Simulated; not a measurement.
# CaO/NaH: short-period superlattices, part 4 of 5

How do the layer thicknesses change the gap of CaO/NaH? The crystals are CaO rock salt(001) and NaH rock salt(001), on a common net of side 3.419 Å (+0.1 % and -0.1 % against typed lattice constants near PBE's). Layer spacings come from each crystal relaxed along the normal on that net, and the joins take the mean spacing. The stacks are then relaxed. The first steps treat the bulk crystals alone. LDA has lattice constants of its own, so the true strain differs.

LDA DFT, plane waves, PAW files (the session's first sound run).

So far, gap on path (eV): step 3 (the bulk crystal and its band edges, strain 0.0011, crystal CaO rock salt(001)) 3.32; step 5 (the bulk crystal and its band edges, strain -0.001, crystal NaH rock salt(001)) 3.45; step 7 (band edges of the superlattice, atomic layers of each crystal 4×4) 3.42.

### 10. Band edges of the superlattice, atomic layers of each crystal 4×2

Another period, with its own band edges.

input.yaml

```yaml
crystal:
  lattice:
    - [3.419, 0.0, 0.0]
    - [0.0, 3.419, 0.0]
    - [0.0, 0.0, 13.9211751208]
  atoms:
    - { symbol: O, position: [0.0, 0.0, 0.0018758533] }
    - { symbol: Ca, position: [0.5, 0.5, 0.0016788092] }
    - { symbol: O, position: [0.5, 0.5, 0.1666228251] }
    - { symbol: Ca, position: [0.0, 0.0, 0.1669564438] }
    - { symbol: O, position: [0.0, 0.0, 0.3343728963] }
    - { symbol: Ca, position: [0.5, 0.5, 0.3340392776] }
    - { symbol: O, position: [0.5, 0.5, 0.4991198681] }
    - { symbol: Ca, position: [0.0, 0.0, 0.4993169122] }
    - { symbol: H, position: [0.0, 0.0, 0.6692529162] }
    - { symbol: Na, position: [0.5, 0.5, 0.6668232689] }
    - { symbol: H, position: [0.5, 0.5, 0.8317428052] }
    - { symbol: Na, position: [0.0, 0.0, 0.8341724525] }
kpoints:
  mp_grid: { grid: [8, 8, 2] }
  band_path: { path: [VBM, CBM], npoints: 24 }
scf:
  occupations: { method: fixed }
  max_iter: 120
hamiltonian:
  xc: lda
output:
  eigenvalues: true
  write_potential: true
  write_density: true
  volumetric_format: npy
```

Launch:

```
$ dft run input.yaml --threads 4 --pin off --max-ram 10240MiB --backend cpu --events-out ev --progress --plain --runs-dir out
```

Numbers of over 12 decimals in the logs are rounded to 6 here.

Output:

```text
[...]
Crystal: 12 atoms, lattice volume = 162.732 Å³
Basis set: ecut = 420 eV, 3195 PW (Γ)
Bands: 54, of which v1, the nominal top of the filled ones, is band 42 counted from 1 (41 counted from 0)
Symmetry: 16 space group operations
[...]
k-points: 30 of 128
[...]
SCF iter   1: F=—  HF=-12291.592325 eV  |F-HF|=—  |Δ(HF+E_count)|=         —  Δρ=1.52e-2  dr2=4.00e-1  ethr=1.77e-3  ⟨swp⟩=5.2  Hψ=6149  notcnv=0  defer=273
[...]
SCF iter   8: F=-12291.471732 eV  HF=-12291.471732 eV  |F-HF|=3.34e-8  |Δ(HF+E_count)|=   9.40e-8  Δρ=5.63e-6  dr2=5.17e-8  ethr=1.19e-10  ⟨swp⟩=12.4  Hψ=8566  notcnv=0
SCF 1 converged in 8 iterations: F = -12291.471732 eV  dr2 = 5.17e-8
[...]
SCF converged after 8 iterations
Free energy (F): -12291.471732 eV
[...]
Internal energy: -12291.471732 eV  (E = F + TS)
E sigma→0 (E₀):  -12291.471732 eV
Fermi energy:    5.383371 eV
[...]
--- Band table (eV; the first three rows and the last of 30) ---
  k-point 0: bands = [... 38 lower, 5.1363, 5.2217, 5.2217, 5.3834, 8.8173, 9.4028, 9.9751, 10.2988, ... 8 higher]
  k-point 1: bands = [... 38 lower, 5.1363, 5.1363, 5.2219, 5.2219, 8.8181, 9.3998, 10.3028, 10.3050, ... 8 higher]
  k-point 2: bands = [... 38 lower, 4.8746, 4.9840, 5.0557, 5.3401, 9.2465, 9.7888, 10.3614, 10.5977, ... 8 higher]
  k-point 29: bands = [... 38 lower, 4.7318, 4.7318, 5.2767, 5.2767, 9.0854, 9.0854, 9.6008, 9.6008, ... 8 higher]
```

It took 15 s on 4 threads of Arm Neoverse V1, shared host; peak memory 0.56 GiB; 59 s of CPU time.

Numbers from this step:

| Property | Result |
| --- | --- |
| gap on the k-mesh | 3.434 eV |
| gap on path | 3.434 eV, by band count; negative where bands overlap |

Levels at VBM (eV): -3.31, -1.93, -1.62, -1.48, -0.94, -0.61, -0.61, -0.50, -0.50, -0.25, -0.25, -0.16, -0.16, 0.00, 3.43, 4.02, 4.59, 4.92, 5.74, 5.81, 5.82, 6.24, 6.24, 6.97, 7.06, 7.06.

The searched edges give 3.43 eV, as on the mesh.

### 11. Minibands and complex bands along the stacking, atomic layers of each crystal 4×2

This step: LDA DFT, plane waves, PAW files; complex bands by layer matching along the plane's normal.

The whole cell is now the period, so open channels are minibands and Im kz is the decay through the stack.

input.yaml, as its differences from that of step 10:

```diff
@@ -20,3 +20,2 @@
   mp_grid: { grid: [8, 8, 2] }
-  band_path: { path: [VBM, CBM], npoints: 24 }
 scf:
@@ -28,4 +27,6 @@
   eigenvalues: true
-  write_potential: true
-  write_density: true
-  volumetric_format: npy
+  transmission:
+    leads: [[0, 0]]
+    kpoints: [[0.0, 0.0], [0.5, 0.0]]
+    e_range: [-1.5, 4.93]
+    de: 0.09
```

Output:

```text
[...]
Crystal: 12 atoms, lattice volume = 162.732 Å³
Basis set: ecut = 420 eV, 3195 PW (Γ)
Bands: 54, of which v1, the nominal top of the filled ones, is band 42 counted from 1 (41 counted from 0)
Symmetry: 16 space group operations
[...]
k-points: 30 of 128
[...]
SCF iter   1: F=—  HF=-12291.592325 eV  |F-HF|=—  |Δ(HF+E_count)|=         —  Δρ=1.52e-2  dr2=4.00e-1  ethr=1.77e-3  ⟨swp⟩=5.2  Hψ=6149  notcnv=0  defer=273
[...]
SCF iter   8: F=-12291.471732 eV  HF=-12291.471732 eV  |F-HF|=3.34e-8  |Δ(HF+E_count)|=   9.40e-8  Δρ=5.63e-6  dr2=5.17e-8  ethr=1.19e-10  ⟨swp⟩=12.4  Hψ=8566  notcnv=0
SCF 1 converged in 8 iterations: F = -12291.471732 eV  dr2 = 5.17e-8
[...]
transmission: 19 of 38 steps passed
transmission: 38 of 38 steps passed
SCF converged after 8 iterations
Free energy (F): -12291.471732 eV
[...]
Internal energy: -12291.471732 eV  (E = F + TS)
E sigma→0 (E₀):  -12291.471732 eV
Fermi energy:    5.383371 eV
[...]
--- Band table (eV; the first three rows and the last of 30) ---
  k-point 0: bands = [... 38 lower, 5.1363, 5.2217, 5.2217, 5.3834, 8.8173, 9.4028, 9.9751, 10.2988, ... 8 higher]
  k-point 1: bands = [... 38 lower, 5.1363, 5.1363, 5.2219, 5.2219, 8.8181, 9.3998, 10.3028, 10.3050, ... 8 higher]
  k-point 2: bands = [... 38 lower, 4.8746, 4.9840, 5.0557, 5.3401, 9.2465, 9.7888, 10.3614, 10.5977, ... 8 higher]
  k-point 29: bands = [... 38 lower, 4.7318, 4.7318, 5.2767, 5.2767, 9.0854, 9.0854, 9.6008, 9.6008, ... 8 higher]
--- Transmission ---
  basis      : 101 plane waves across, 19 finite elements along
  points     : 2, as listed
[...]
crystal 0  : Na2H2Ca4O4, at the sites [0, 0], period 13.9212 Å: whole cells are its period
[...]
channels       : 0.000000e0 a spin
[...]
slowest decay  : 0.3032 /Å at (0.0000, 0.0000)
```

The job ended after 11 s (4 threads; peak memory 0.56 GiB).

This step gave:

* decay constant at the filling level, zone centre: 0.3032 Å⁻¹
* decay constant at the filling level, slowest listed point: 0.3032 Å⁻¹

Lower lead, k parallel (0, 0); values up to 1.295 1/Å, a degenerate pair printed once or twice; energies at which all values exceed this have no row. Im kz of the slowest decaying states against energy, zero at the highest filled level on the SCF mesh:

```csv
energy (eV),decay 1 (Å⁻¹),decay 2 (Å⁻¹),decay 3 (Å⁻¹),decay 4 (Å⁻¹)
-1.5000,0.259,1.24,-,-
-1.2300,0.115,0.471,1.19,-
-0.9600,0.0333,0.548,1.11,-
-0.7800,0.581,1.04,-,-
-0.5100,0.616,0.672,1.02,1.28
-0.2400,0.509,0.641,1.12,1.25
0.0300,0.0556,0.660,0.869,1.14
0.2100,0.140,0.671,0.985,1.13
0.4800,0.200,0.683,1.10,1.15
0.7500,0.238,0.693,1.12,1.13
1.0200,0.265,0.700,1.08,1.09
1.2900,0.284,0.706,1.03,1.05
1.4700,0.293,0.709,1.00,1.04
1.7400,0.303,0.712,0.958,1.02
2.0100,0.309,0.713,0.908,0.998
2.2800,0.311,0.714,0.852,0.977
2.4600,0.310,0.714,0.811,0.963
2.7300,0.306,0.712,0.741,0.941
3.0000,0.297,0.655,0.710,0.917
3.2700,0.285,0.526,0.707,0.892
3.5400,0.267,0.422,0.702,0.865
3.7200,0.251,0.431,0.699,0.846
3.9900,0.219,0.261,0.693,0.816
4.2600,0.172,0.388,0.686,0.783
4.5300,0.0786,0.391,0.678,0.748
4.7100,0.354,0.673,0.722,0.953
```

Lower lead, k parallel (0.5, 0); values up to 1.295 1/Å, a degenerate pair printed once or twice; energies at which all values exceed this have no row. Table of Im kz of the slowest decaying states by energy, zero at the highest filled level on the SCF mesh:

```
energy (eV)  decay 1 (Å⁻¹)  decay 2 (Å⁻¹)  decay 3 (Å⁻¹)  decay 4 (Å⁻¹)
     -1.500          0.341          0.341          0.852          0.964
     -0.960         0.0640         0.0641          0.957          0.992
     -0.510          0.288          0.997           1.11              -
      0.030          0.388           1.02           1.17              -
      0.480          0.426           1.02           1.19              -
      1.020          0.450           1.01           1.21              -
      1.470          0.456          0.999           1.22              -
      2.010          0.453          0.980           1.22              -
      2.460          0.441          0.960           1.22              -
      3.000          0.414          0.932           1.23              -
      3.540          0.368          0.899           1.25              -
      3.990          0.298          0.869              -              -
      4.530          0.211          0.211          0.828           1.21
```

At the listed wavevectors the last open channel is at -0.06 eV and the next at +4.62 eV on the grid, wider than the gap, since narrow bands can fall between grid energies. At +1.74 eV, the grid energy nearest the filling level (the middle of the gap on the SCF mesh), the slowest state at the listed wavevectors decays with κ = 0.303 Å⁻¹, its amplitude falling by e over 3.3 Å.

### 12. Relaxing the interfaces, stack CaO 2 / NaH 4, atomic layers of each crystal 2×4

This step: LDA DFT, plane waves, PAW files.

System of this step: CaO (2) / NaH (4). The cell holds 12 atoms: 2 O, 2 Ca, 4 H and 4 Na. Its edges and angles: a = 3.419 Å, b = 3.419 Å, c = 13.893 Å, α = 90.0°, β = 90.0°, γ = 90.0°. Regions: 0: CaO, 4 atoms (2 O and 2 Ca); 1: NaH, 8 atoms (4 H and 4 Na). The structure's axis is c.

The stack is relaxed at a fixed cell, since the spacings at the joins were only estimated. The total length stays as laid.

input.yaml

```yaml
crystal:
  lattice:
    - [3.419, 0.0, 0.0]
    - [0.0, 3.419, 0.0]
    - [0.0, 0.0, 13.8934518953]
  atoms:
    - { symbol: O, position: [0.0, 0.0, 0.0] }
    - { symbol: Ca, position: [0.5, 0.5, 0.0] }
    - { symbol: O, position: [0.5, 0.5, 0.1673318056] }
    - { symbol: Ca, position: [0.0, 0.0, 0.1673318056] }
    - { symbol: H, position: [0.0, 0.0, 0.3341647569] }
    - { symbol: Na, position: [0.5, 0.5, 0.3341647569] }
    - { symbol: H, position: [0.5, 0.5, 0.5004988542] }
    - { symbol: Na, position: [0.0, 0.0, 0.5004988542] }
    - { symbol: H, position: [0.0, 0.0, 0.6668329514] }
    - { symbol: Na, position: [0.5, 0.5, 0.6668329514] }
    - { symbol: H, position: [0.5, 0.5, 0.8331670486] }
    - { symbol: Na, position: [0.0, 0.0, 0.8331670486] }
kpoints:
  mp_grid: { grid: [8, 8, 2] }
scf:
  occupations: { method: fixed }
  max_iter: 120
hamiltonian:
  xc: lda
output:
  eigenvalues: false
  forces: true
relax:
  f_tol: 0.02
  max_steps: 40
```

Output:

```text
[...]
Crystal: 12 atoms, lattice volume = 162.408 Å³
Basis set: ecut = 420 eV, 3195 PW (Γ)
Bands: 48, of which v1, the nominal top of the filled ones, is band 36 counted from 1 (35 counted from 0)
Symmetry: 16 space group operations
[...]
k-points: 30 of 128
[...]
- { symbol: O, position: [0.5, 0.5, 0.165262] }
    - { symbol: Ca, position: [0, 0, 0.165652] }
    - { symbol: H, position: [0, 0, 0.336115] }
    - { symbol: Na, position: [0.5, 0.5, 0.333863] }
    - { symbol: H, position: [0.5, 0.5, 0.500315] }
    - { symbol: Na, position: [0, 0, 0.501056] }
    - { symbol: H, position: [0, 0, 0.667017] }
    - { symbol: Na, position: [0.5, 0.5, 0.666275] }
    - { symbol: H, position: [0.5, 0.5, 0.831216] }
    - { symbol: Na, position: [0, 0, 0.833469] }
[...]
[key lines of the parts left out:]
SCF converged after 6 iterations
Free energy (F): -10593.618542 eV
Fermi energy:    3.132251 eV
```

Wall time 9.8 s (4 threads); peak memory 0.54 GiB; 38 s of CPU time.

Step by step:

```
step  energy less that of the first step (eV)  largest force component (eV/Å)
   1                                   0.0000                          0.2639
   2                                   0.0171                          0.2857
   3                                  -0.0143                          0.0803
   4                                  -0.0117                          0.1528
   5                                  -0.0152                          0.0114
```

Relaxation steps 2, 4 were tried and not accepted.

Forces are held to the 16 operations that the run works with; a distortion that breaks them can't arise in this run.

The atoms that moved most (Å):

```
atom     dx     dy      dz  length
  O3  0.000  0.000  -0.029   0.029
  O1  0.000  0.000   0.029   0.029
  H5  0.000  0.000   0.027   0.027
 H11  0.000  0.000  -0.027   0.027
 Ca4  0.000  0.000  -0.023   0.023
 Ca2  0.000  0.000   0.023   0.023
Na10  0.000  0.000  -0.008   0.008
 Na8  0.000  0.000   0.008   0.008
```

The largest force component on a free atom ends at 0.011 eV/Å.

### 13. Band edges of the superlattice, atomic layers of each crystal 2×4

Another period, with its own band edges.

input.yaml

```yaml
crystal:
  lattice:
    - [3.419, 0.0, 0.0]
    - [0.0, 3.419, 0.0]
    - [0.0, 0.0, 13.8934518953]
  atoms:
    - { symbol: O, position: [0.0, 0.0, 0.0020695188] }
    - { symbol: Ca, position: [0.5, 0.5, 0.0016799822] }
    - { symbol: O, position: [0.5, 0.5, 0.1652622867] }
    - { symbol: Ca, position: [0.0, 0.0, 0.1656518234] }
    - { symbol: H, position: [0.0, 0.0, 0.3361153102] }
    - { symbol: Na, position: [0.5, 0.5, 0.3338625486] }
    - { symbol: H, position: [0.5, 0.5, 0.5003148996] }
    - { symbol: Na, position: [0.0, 0.0, 0.5010563666] }
    - { symbol: H, position: [0.0, 0.0, 0.6670169059] }
    - { symbol: Na, position: [0.5, 0.5, 0.6662754389] }
    - { symbol: H, position: [0.5, 0.5, 0.8312164954] }
    - { symbol: Na, position: [0.0, 0.0, 0.833469257] }
kpoints:
  mp_grid: { grid: [8, 8, 2] }
  band_path: { path: [VBM, CBM], npoints: 24 }
scf:
  occupations: { method: fixed }
  max_iter: 120
hamiltonian:
  xc: lda
output:
  eigenvalues: true
  write_potential: true
  write_density: true
  volumetric_format: npy
```

Output:

```text
[...]
Crystal: 12 atoms, lattice volume = 162.408 Å³
Basis set: ecut = 420 eV, 3195 PW (Γ)
Bands: 48, of which v1, the nominal top of the filled ones, is band 36 counted from 1 (35 counted from 0)
Symmetry: 16 space group operations
[...]
k-points: 30 of 128
[...]
--- Band table (eV; the first three rows and the last of 30) ---
  k-point 0: bands = [... 32 lower, 2.7115, 2.9425, 2.9425, 3.1322, 6.8937, 7.8175, 8.3847, 8.9856, ... 8 higher]
  k-point 1: bands = [... 32 lower, 2.7119, 2.7814, 2.9426, 2.9426, 6.8937, 8.2024, 8.3846, 8.4154, ... 8 higher]
  k-point 2: bands = [... 32 lower, 2.5805, 2.6440, 2.7780, 3.1193, 7.2973, 8.0817, 8.6512, 9.1855, ... 8 higher]
  k-point 29: bands = [... 32 lower, 2.9616, 2.9616, 3.0701, 3.0701, 6.9819, 6.9819, 7.5941, 7.5941, ... 8 higher]
[key lines of the parts left out:]
SCF converged after 7 iterations
Free energy (F): -10593.618542 eV
Fermi energy:    3.132236 eV
```

Wall time 13 s (4 threads); peak memory 0.53 GiB.

The searched edges give 3.76 eV, as on the mesh.

Between step 7 and this run (12 atoms and atomic layers of each crystal 2×4) the value for the gap on path moves from 3.42 eV to 3.76 eV.

### 14. Minibands and complex bands along the stacking, atomic layers of each crystal 2×4

This step: LDA DFT, plane waves, PAW files; complex bands by layer matching along the plane's normal.

The whole cell is now the period, so open channels are minibands and Im kz is the decay through the stack.

input.yaml, as its differences from that of step 13:

```diff
@@ -20,3 +20,2 @@
   mp_grid: { grid: [8, 8, 2] }
-  band_path: { path: [VBM, CBM], npoints: 24 }
 scf:
@@ -28,4 +27,6 @@
   eigenvalues: true
-  write_potential: true
-  write_density: true
-  volumetric_format: npy
+  transmission:
+    leads: [[0, 0]]
+    kpoints: [[0.0, 0.0], [0.5, 0.0]]
+    e_range: [-1.5, 5.26]
+    de: 0.1
```

Output:

```text
[...]
Crystal: 12 atoms, lattice volume = 162.408 Å³
Basis set: ecut = 420 eV, 3195 PW (Γ)
Bands: 48, of which v1, the nominal top of the filled ones, is band 36 counted from 1 (35 counted from 0)
Symmetry: 16 space group operations
[...]
k-points: 30 of 128
[...]
k-point 2: bands = [... 32 lower, 2.5805, 2.6440, 2.7780, 3.1193, 7.2973, 8.0817, 8.6512, 9.1855, ... 8 higher]
  k-point 29: bands = [... 32 lower, 2.9616, 2.9616, 3.0701, 3.0701, 6.9819, 6.9819, 7.5941, 7.5941, ... 8 higher]
--- Transmission ---
  basis      : 101 plane waves across, 19 finite elements along
  points     : 2, as listed
[...]
channels       : 0.000000e0 a spin
[...]
slowest decay  : 0.3183 /Å at (0.0000, 0.0000)
[key lines of the parts left out:]
SCF converged after 7 iterations
Free energy (F): -10593.618542 eV
Fermi energy:    3.132236 eV
```

Elapsed: 8.7 s, on 4 threads; peak memory 0.55 GiB.

Lower lead, k parallel (0, 0); values up to 1.297 1/Å, a degenerate pair printed once or twice; energies at which all values exceed this have no row. The Im kz of the slowest decaying states by energy, zero at the highest filled level on the SCF mesh:

| energy (eV) | decay 1 (Å⁻¹) | decay 2 (Å⁻¹) | decay 3 (Å⁻¹) | decay 4 (Å⁻¹) |
| --- | --- | --- | --- | --- |
| -1.5000 | 0.184 | 0.754 | - | - |
| -1.3000 | 0.799 | - | - | - |
| -1.0000 | 0.871 | - | - | - |
| -0.8000 | 0.890 | - | - | - |
| -0.5000 | 0.0191 | 0.906 | - | - |
| -0.3000 | 0.911 | - | - | - |
| 0.0000 | 0.0108 | 0.915 | - | - |
| 0.2000 | 0.139 | 0.916 | - | - |
| 0.5000 | 0.209 | 0.914 | - | - |
| 0.7000 | 0.239 | 0.912 | - | - |
| 1.0000 | 0.272 | 0.908 | 1.29 | - |
| 1.2000 | 0.288 | 0.904 | 1.27 | - |
| 1.5000 | 0.305 | 0.898 | 1.23 | - |
| 1.7000 | 0.313 | 0.892 | 1.20 | - |
| 2.0000 | 0.320 | 0.884 | 1.16 | - |
| 2.2000 | 0.322 | 0.878 | 1.13 | - |
| 2.5000 | 0.321 | 0.868 | 1.09 | - |
| 2.7000 | 0.317 | 0.861 | 1.05 | - |
| 3.0000 | 0.307 | 0.850 | 0.995 | - |
| 3.2000 | 0.298 | 0.842 | 0.949 | - |
| 3.5000 | 0.279 | 0.830 | 0.857 | 1.26 |
| 3.7000 | 0.262 | 0.726 | 0.822 | 1.23 |
| 4.0000 | 0.228 | 0.782 | 0.808 | 1.19 |
| 4.2000 | 0.197 | 0.795 | 0.799 | 1.16 |
| 4.5000 | 0.128 | 0.780 | 0.784 | 1.11 |
| 4.7000 | 0.756 | 0.774 | 1.08 | - |
| 5.0000 | 0.690 | 0.760 | 1.03 | 1.28 |

At the listed wavevectors the last open channel is at -0.10 eV and the next at +3.90 eV on the grid. At +1.90 eV, the grid energy nearest the filling level (the middle of the gap on the SCF mesh), the slowest state at the listed wavevectors decays with κ = 0.318 Å⁻¹, its amplitude falling by e over 3.1 Å.

(Part 4 of 5 ends here.)

[Logs are printed without paths, hosts, clocks, repeated set-up lines and the standing remarks that a program may print on its own settings, such as how far it seeks lower states.]

[Hosts, paths, dates, database ids (printed as entryN), source tags and the programs' standing remarks are cut or masked in the printed files.]
